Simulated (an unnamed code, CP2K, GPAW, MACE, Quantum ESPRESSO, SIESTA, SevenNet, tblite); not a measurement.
# CP2K on random rock-salt alloy of CaS and PbS (64 atoms): settings against a plane-wave reference

How do the settings of CP2K change the result for random rock-salt alloy of CaS and PbS (64 atoms)? A plane-wave run serves as the yardstick.

Program: CP2K 2026.2. Level of theory: the method is named at each step. Results are calculated unless marked as measured.

## 1. Starting point

The cell holds 64 atoms: 12 Pb, 32 S and 20 Ca. Cell: a = 11.565 Å, b = 11.565 Å, c = 11.565 Å, α = 90.0°, β = 90.0°, γ = 90.0°. It derives from CaS (rock-salt), repeated 2×2×2. Rock-salt CaS, 2 x 2 x 2 conventional cells, 12 of 32 Ca sites given to Pb at random (x = 0.375), lattice by Vegard's rule (a = 5.782 Å); not relaxed, displaced by a Gaussian of 0.02 Å. Then every atom was moved at random, 0.05 Å r.m.s. a Cartesian component.

The yardstick, on the same geometry:

```
method                                           : Kohn-Sham DFT, PBE, SSSP efficiency 1.3.0 pseudopotentials, plane waves (Quantum ESPRESSO 7.5); sssp-pbe-1.3.0-efficiency, cutoffs 45/360 Ry, Γ point
r.m.s. force component                           : 0.4224 eV/Å
longest force                                    : 1.37 eV/Å
pressure                                         : 2.787 GPa
gap (highest filled to lowest empty level) : 1.836 eV
time                                             : 5.8 min on 4 MPI ranks of Arm Neoverse V2, shared host
CPU time                                         : 23 min
```

## 2. PBE, DZVP-UZH, 600/50 Ry, diagonalisation

Method: Kohn-Sham DFT, PBE, GTH-PBE pseudopotentials, Gaussian and plane waves, DZVP-MOLOPT (UZH set), diagonalisation.

File input.inp:

```
&GLOBAL
  PROJECT cell
  RUN_TYPE ENERGY_FORCE
  PRINT_LEVEL LOW
&END GLOBAL
&FORCE_EVAL
  METHOD QS
  STRESS_TENSOR ANALYTICAL
  &DFT
    BASIS_SET_FILE_NAME BASIS_MOLOPT_UZH
    POTENTIAL_FILE_NAME POTENTIAL_UZH
    &MGRID
      CUTOFF 600
      REL_CUTOFF 50
      NGRIDS 5
    &END MGRID
    &QS
      EPS_DEFAULT 1.0E-12
    &END QS
    &SCF
      SCF_GUESS ATOMIC
      EPS_SCF 1.0E-06
      MAX_SCF 200
      ADDED_MOS 38
      &DIAGONALIZATION
        ALGORITHM STANDARD
      &END DIAGONALIZATION
      &SMEAR ON
        METHOD FERMI_DIRAC
        ELECTRONIC_TEMPERATURE [K] 580
      &END SMEAR
      &MIXING
        METHOD BROYDEN_MIXING
        ALPHA 0.15
        NBROYDEN 8
      &END MIXING
      &PRINT
        &RESTART OFF
        &END RESTART
      &END PRINT
    &END SCF
    &XC
      &XC_FUNCTIONAL PBE
      &END XC_FUNCTIONAL
    &END XC
    &PRINT
      &MULLIKEN ON
      &END MULLIKEN
      &LOWDIN ON
      &END LOWDIN
      &HIRSHFELD ON
      &END HIRSHFELD
      &MO ON
        EIGENVALUES T
        OCCUPATION_NUMBERS T
        MO_INDEX_RANGE 209 232
        &EACH
          QS_SCF 0
        &END EACH
        ADD_LAST NUMERIC
      &END MO
    &END PRINT
  &END DFT
  &SUBSYS
    &CELL
      A 11.56460 0.00000 0.00000
      B 0.00000 11.56460 0.00000
      C 0.00000 0.00000 11.56460
    &END CELL
    &TOPOLOGY
      COORD_FILE_NAME structure.xyz
      COORD_FILE_FORMAT XYZ
    &END TOPOLOGY
    &KIND Pb
      BASIS_SET DZVP-MOLOPT-PBE-GTH-q4
      POTENTIAL GTH-PBE-q4
    &END KIND
    &KIND S
      BASIS_SET DZVP-MOLOPT-PBE-GTH-q6
      POTENTIAL GTH-PBE-q6
    &END KIND
    &KIND Ca
      BASIS_SET DZVP-MOLOPT-PBE-GTH-q10
      POTENTIAL GTH-PBE-q10
    &END KIND
  &END SUBSYS
  &PRINT
    &FORCES ON
    &END FORCES
    &STRESS_TENSOR ON
    &END STRESS_TENSOR
  &END PRINT
&END FORCE_EVAL
```

File structure.xyz:

```xyz
64

Pb 11.51811 11.55419 11.49128
S 2.96539 11.55072 11.50805
Pb 11.53187 2.91555 2.95545
S 2.88999 2.89173 2.90850
Ca 2.81876 11.54806 2.89543
S 0.01596 0.01943 2.85542
Ca 2.91150 2.80858 0.01712
S 0.04822 2.79690 0.02556
Pb 0.11611 11.49822 5.83006
S 2.81274 0.00197 5.78947
Ca 11.50828 2.87369 8.64026
S 2.81482 2.95290 8.55734
Ca 2.91983 11.55315 8.62580
S 0.01688 11.52436 8.70097
Pb 2.87057 2.94932 5.84105
S 0.02729 2.93602 5.77906
Ca 0.08037 5.80635 0.02683
S 2.85125 5.78357 11.49359
Pb 11.53916 8.58371 2.89820
S 2.95348 8.73359 2.95695
Ca 2.89022 5.76935 2.82859
S 0.05759 5.80578 2.92029
Pb 2.97661 8.69831 11.53870
S 0.06418 8.70225 11.52274
Pb 11.51002 5.71846 5.75697
S 2.91208 5.72887 5.86441
Ca 0.02047 8.63957 8.78181
S 2.86143 8.66374 8.72121
Ca 2.93174 5.70308 8.60395
S 11.48642 5.69857 8.60707
Ca 2.83980 8.61412 5.81110
S 11.54159 8.65738 5.74125
Ca 5.77351 0.14745 11.55940
S 8.71867 11.55905 11.55061
Pb 5.68724 2.95822 2.94296
S 8.68513 2.89335 2.82292
Ca 8.63332 11.51117 2.99338
S 5.72806 11.49116 2.87380
Ca 8.65437 2.87103 0.03493
S 5.82671 2.91301 11.56125
Ca 5.78311 0.01110 5.78612
S 8.63425 0.00555 5.75755
Ca 5.80809 2.84223 8.66801
S 8.65969 2.89497 8.69924
Pb 8.66223 11.53488 8.66339
S 5.71268 0.06314 8.68455
Ca 8.74423 2.97650 5.76148
S 5.67914 2.89265 5.76345
Ca 5.80427 5.72714 0.03550
S 8.60418 5.77825 11.54425
Ca 5.78022 8.65957 2.91613
S 8.66212 8.63228 2.82419
Pb 8.72873 5.75628 2.95348
S 5.79479 5.83642 2.84813
Ca 8.62430 8.74411 0.00671
S 5.68828 8.61285 0.03654
[... 4 atom lines left out ...]
Pb 8.60788 5.72320 8.64419
S 5.73766 5.74876 8.66362
Pb 8.72295 8.78331 5.92223
S 5.80763 8.62152 5.89101
```

Started as:

```bash
OMP_NUM_THREADS=1 mpirun -np 4 cp2k.psmp -i input.inp > output.txt
```

Numbers of over 12 decimals in the logs are rounded to 6 here.

What it wrote:

```text
CP2K| version string:                                       CP2K version 2026.2
 CP2K| Input file name                                                 input.inp
 GLOBAL| Basis set file name                                    BASIS_MOLOPT_UZH
 GLOBAL| Potential file name                                       POTENTIAL_UZH
 GLOBAL| Run type                                                   ENERGY_FORCE
 GLOBAL| Total number of message passing processes                             4
 GLOBAL| Number of threads for this process                                    1
 TOTAL NUMBERS AND MAXIMUM NUMBERS
  Total number of            - Atomic kinds:                                   3
                             - Atoms:                                         64
                             - Shell sets:                                    64
                             - Shells:                                       340
                             - Primitive Cartesian functions:                296
                             - Cartesian basis functions:                    916
                             - Spherical basis functions:                    852
  Maximum angular momentum of- Orbital basis functions:                        2
                             - Local part of the GTH pseudopotential:          2
                             - Non-local part of the GTH pseudopotential:      4
 SCF PARAMETERS         Density guess:                                    ATOMIC
                        max_scf:                                             200
                        eps_scf:                                        1.00E-06
                        added MOs                                        38    0
                        Mixing method:                            BROYDEN_MIXING
                                                charge density mixing in g-space
                        Smear method:                                FERMI_DIRAC
                        Electronic temperature [K]:                        580.0
                        Electronic temperature [a.u.]:                  1.84E-03
                        Accuracy threshold:                             1.00E-10
 Extrapolation method: initial_guess
 Number of electrons:                                                        440
 Number of occupied orbitals:                                                220
 Number of molecular orbitals:                                               258
 Number of orbital functions:                                                852
 Number of independent orbital functions:                                    852
 SCF WAVEFUNCTION OPTIMIZATION
  Step     Update method      Convergence         Total energy    Change
     1 NoMix/Diag. 0.15E+00     0.98707019     -1111.2570556363 -1.11E+03
     2 Broy./Diag. 0.15E+00     0.06267500     -1090.1366795081  2.11E+01
     3 Broy./Diag. 0.15E+00     0.17058347     -1099.6351220644 -9.50E+00
     4 Broy./Diag. 0.15E+00     0.01560670     -1107.2067077611 -7.57E+00
[...]
16 Broy./Diag. 0.15E+00     0.00000547     -1107.3948738112  1.69E-04
    17 Broy./Diag. 0.15E+00     0.00000034     -1107.3948296507  4.42E-05
  *** SCF run converged in    17 steps ***
  Electronic density on regular grids:       -440.0000000000        0.0000000000
  Core density on regular grids:              439.9999999994       -0.0000000006
  Total charge density on r-space grids:       -0.0000000006
  Total charge density g-space grids:          -0.0000000006
  Overlap energy of the core charge distribution:               6.8918e-10
  Self energy of the core charge distribution:              -2407.452971
  Core Hamiltonian energy:                                    553.236111
  Hartree energy:                                             935.716801
  Exchange-correlation energy:                               -188.894770
  Electronic entropic energy:                                  -3.53352e-09
  Fermi energy:                                                 0.224484
  Total energy:                                             -1107.394830
  Total energy (extrapolated to T->0):                      -1107.394830
 MO| EIGENVALUES AND OCCUPATION NUMBERS
 MO|
 MO|  Index      Eigenvalue [a.u.]        Eigenvalue [eV]             Occupation
 MO|    209               0.142383               3.874433               2.000000
 MO|    210               0.143574               3.906841               2.000000
 MO|    211               0.143786               3.912629               2.000000
[...]
MO|    231               0.291970               7.944901               0.000000
 MO|    232               0.292295               7.953745               0.000000
 MO| Sum:                                                             440.000000
 MO| E(Fermi):            0.224484 a.u.          6.108513 eV
 !-----------------------------------------------------------------------------!
                     Mulliken Population Analysis
 #  Atom  Element  Kind  Atomic population                           Net charge
       1     Pb       1          3.147601                              0.852399
       2     S        2          6.877659                             -0.877659
       3     Pb       1          3.115596                              0.884404
[...]
# Total charge                            440.000000                  0.000000
 !-----------------------------------------------------------------------------!
 !-----------------------------------------------------------------------------!
                           Hirshfeld Charges
  #Atom  Element  Kind  Ref Charge     Population                    Net charge
      1       Pb     1       4.000          3.528                         0.472
      2       S      2       6.000          5.290                         0.710
      3       Pb     1       4.000          3.547                         0.453
[...]
63       Pb     1       4.000          3.623                         0.377
     64       S      2       6.000          5.133                         0.867
  Total Charge                                                           -0.000
 !-----------------------------------------------------------------------------!
 LOWDIN POPULATION ANALYSIS
 #  Atom  Element  Kind  Atomic population                           Net charge
[...]
63     Pb       1          3.985942                              0.014058
      64     S        2          6.455404                             -0.455404
 # Total charge                            440.000000                  0.000000
 ENERGY| Total FORCE_EVAL ( QS ) energy [hartree]          -1107.394839
 FORCES| Atomic forces [hartree/bohr]
 FORCES|   Atom     x               y               z               |f|
 FORCES|      1  9.71089454E-03 -3.89938313E-05  1.14109629E-02   1.49837601E-02
 FORCES|      2  4.82254638E-03  1.52873016E-02  1.68883948E-03   1.61186452E-02
 FORCES|      3  1.05123282E-03 -1.07252737E-02 -7.63020375E-03   1.32044157E-02
[...]
FORCES|     63 -4.03379451E-03 -1.02089628E-02 -1.75326867E-02   2.06854906E-02
 FORCES|     64 -1.17180273E-02  7.78282327E-03 -7.35152066E-03   1.58722827E-02
 FORCES| Sum    -1.67288809E-05 -2.96255461E-06 -7.73606884E-06
 FORCES| Total atomic force                                       1.86675909E-05
 STRESS| Analytical stress tensor [bar]
 STRESS|                        x                   y                   z
 STRESS|      x        3.13599295145E+04  -3.69077352065E+02  -2.63027932470E+02
 STRESS|      y       -3.69077352065E+02   4.27269058811E+04   3.29216087491E+01
 STRESS|      z       -2.63027932470E+02   3.29216087491E+01   3.70486706704E+04
 STRESS| 1/3 Trace                                             3.70451686887E+04
```

Hardware: 4 MPI ranks of Arm Neoverse V2, shared host.

Banners, paths, timers and routine set-up lines are dropped from the logs unmarked, and long logs keep their key lines alone; longer cuts are marked.

Against the reference:

```yaml
r_m_s_force_component: 0.4488 eV/Å
r_m_s_difference_of_force_components: 29.75 meV/Å
longest_difference_of_force_vectors: 124 meV/Å
force_difference_over_r_m_s_force: 7.044 %
slope_of_forces_against_the_reference_s: 1.062
correlation_of_force_components: 0.9995
spacing_of_highest_filled_and_lowest_empty_level: 1.805 eV
gap_difference: -0.0314 eV
pressure: 3.704 GPa
pressure_difference: 0.9175 GPa
```

Length of the force difference by element (eV/Å):

```
element  atoms   mean   most
     Ca     20  0.038  0.075
     Pb     12  0.070   0.12
      S     32  0.042  0.077
```

Levels nearest the highest filled one (eV from it): -1.33, -1.30, -1.29, -1.26, -0.79, -0.71, -0.61, -0.55, -0.48, -0.09, -0.03, 0.00, 1.80, 1.85, 1.89, 1.96, 1.98, 2.02, 2.08, 2.25, 2.55, 2.72, 2.74, 2.75.

Local excerpt of 9 atoms (numbers count through the whole input) about Pb23, picked at random; x, y, z are measured from there.

```
atom      x      y      z  distance (Å)  bonds  Mulliken charge (e)     Fx     Fy  Fz (eV/Å)
Pb23   0.00   0.00   0.00          0.00      6                 0.81  -0.39  -0.14       0.21
 S56   2.71  -0.09   0.06          2.71      6                -0.90   1.35   0.31      -0.21
 S28  -0.12  -0.03  -2.82          2.82      6                -0.90   0.07   0.00      -0.86
  S2  -0.01   2.85  -0.03          2.85      6                -0.88   0.25   0.79       0.09
 S24  -2.91   0.00  -0.02          2.91      6                -0.86  -1.01  -0.82      -0.20
 S18  -0.13  -2.91  -0.05          2.92      6                -0.91   0.24  -0.73       0.28
 S20  -0.02   0.04   2.98          2.98      6                -0.87   0.13  -0.45       0.49
Ca27  -2.96  -0.06  -2.76          4.04      6                 0.92  -0.02  -0.13      -0.45
Ca51   2.80  -0.04   2.94          4.06      6                 0.91   0.01   0.14      -0.07
```

Forces lie 7.0 % from the reference's.

## 3. PBE, SZV-MOLOPT-SR, 600/50 Ry, diagonalisation

Method: Kohn-Sham DFT, PBE, GTH-PBE pseudopotentials, Gaussian and plane waves, SZV-MOLOPT-SR-GTH, diagonalisation.

input.inp: that of step 2 with these lines changed.

```diff
@@ -9,4 +9,4 @@
   &DFT
-    BASIS_SET_FILE_NAME BASIS_MOLOPT_UZH
-    POTENTIAL_FILE_NAME POTENTIAL_UZH
+    BASIS_SET_FILE_NAME BASIS_MOLOPT
+    POTENTIAL_FILE_NAME GTH_POTENTIALS
     &MGRID
@@ -23,3 +23,3 @@
       MAX_SCF 200
-      ADDED_MOS 38
+      ADDED_MOS 32
       &DIAGONALIZATION
@@ -50,4 +50,2 @@
       &END LOWDIN
-      &HIRSHFELD ON
-      &END HIRSHFELD
       &MO ON
@@ -74,3 +72,3 @@
     &KIND Pb
-      BASIS_SET DZVP-MOLOPT-PBE-GTH-q4
+      BASIS_SET SZV-MOLOPT-SR-GTH-q4
       POTENTIAL GTH-PBE-q4
@@ -78,3 +76,3 @@
     &KIND S
-      BASIS_SET DZVP-MOLOPT-PBE-GTH-q6
+      BASIS_SET SZV-MOLOPT-SR-GTH-q6
       POTENTIAL GTH-PBE-q6
@@ -82,3 +80,3 @@
     &KIND Ca
-      BASIS_SET DZVP-MOLOPT-PBE-GTH-q10
+      BASIS_SET SZV-MOLOPT-SR-GTH-q10
       POTENTIAL GTH-PBE-q10
```

structure.xyz is that of step 2.

Started as:

```bash
OMP_NUM_THREADS=1 cp2k.psmp -i input.inp > output.txt
```

What it wrote:

```text
CP2K| version string:                                       CP2K version 2026.2
 CP2K| Input file name                                                 input.inp
 GLOBAL| Basis set file name                                        BASIS_MOLOPT
 GLOBAL| Potential file name                                      GTH_POTENTIALS
[... lines left out ...]
 Number of electrons:                                                        440
[... lines left out ...]
  Step     Update method      Convergence         Total energy    Change
[... lines left out ...]
  *** SCF run converged in    23 steps ***
[... lines left out ...]
  Fermi energy:                                                 0.359544
  Total energy:                                             -1097.205382
  Total energy (extrapolated to T->0):                      -1097.205235
[... lines left out ...]
 MO| E(Fermi):            0.359544 a.u.          9.783679 eV
[... lines left out ...]
 ENERGY| Total FORCE_EVAL ( QS ) energy [hartree]          -1097.205376
[... lines left out ...]
 FORCES|      1  7.31274451E-03  3.21918160E-03  9.51055037E-03   1.24213498E-02
 FORCES|      2 -1.07500133E-02 -4.00834028E-03  3.10679875E-03   1.18862011E-02
 FORCES|      3 -1.69389484E-02 -2.66055427E-02 -2.62249534E-03   3.16490183E-02
[...]
FORCES|     63 -1.56668141E-02 -1.44556668E-02 -8.37589284E-03   2.29035139E-02
 FORCES|     64  7.60919826E-04  1.26262026E-02 -8.14475463E-03   1.50445013E-02
 FORCES| Sum    -9.95947140E-06 -5.57562044E-07 -2.44409273E-06
 FORCES| Total atomic force                                       1.02701283E-05
 STRESS| Analytical stress tensor [bar]
 STRESS|                        x                   y                   z
 STRESS|      x        3.94207422273E+04  -2.97544464065E+02  -2.57966965767E+03
 STRESS|      y       -2.97544464065E+02   5.55063097763E+04   8.15678366582E+02
 STRESS|      z       -2.57966965767E+03   8.15678366582E+02   4.42562973518E+04
 STRESS| 1/3 Trace                                             4.63944497852E+04
```

Hardware: 1 thread.

Numbers from this run, and their distance from the reference:

| Item | Value |
| --- | --- |
| r.m.s. force component | 0.4524 eV/Å |
| r.m.s. difference of force components | 515.7 meV/Å |
| longest difference of force vectors | 1796 meV/Å |
| force difference over r.m.s. force | 122.1 % |
| slope of forces against the reference's | 0.3282 |
| correlation of force components | 0.3065 |
| gap (highest filled to lowest empty level) | 0.5257 eV |
| gap difference | -1.31 eV |
| pressure | 4.639 GPa |
| pressure difference | 1.852 GPa |

This is a coarse setting, run to see what it loses.

Against the first run (7.0 %), the force difference from the reference is 122 %, with 276 basis functions against 852; this set comes with other potentials too, so the change isn't the basis's alone.

[end of part 1 of 2]

[Also dropped from logs without a mark: logging warnings of Python, and SIESTA's first energy breakdown and zero terms.]

[Logs are printed without paths, hosts, clocks, repeated set-up lines and the standing remarks that a program may print on its own settings, such as how far it seeks lower states.]

[Hosts, paths, dates, database ids (printed as entryN), source tags and the programs' standing remarks are cut or masked in the printed files.]
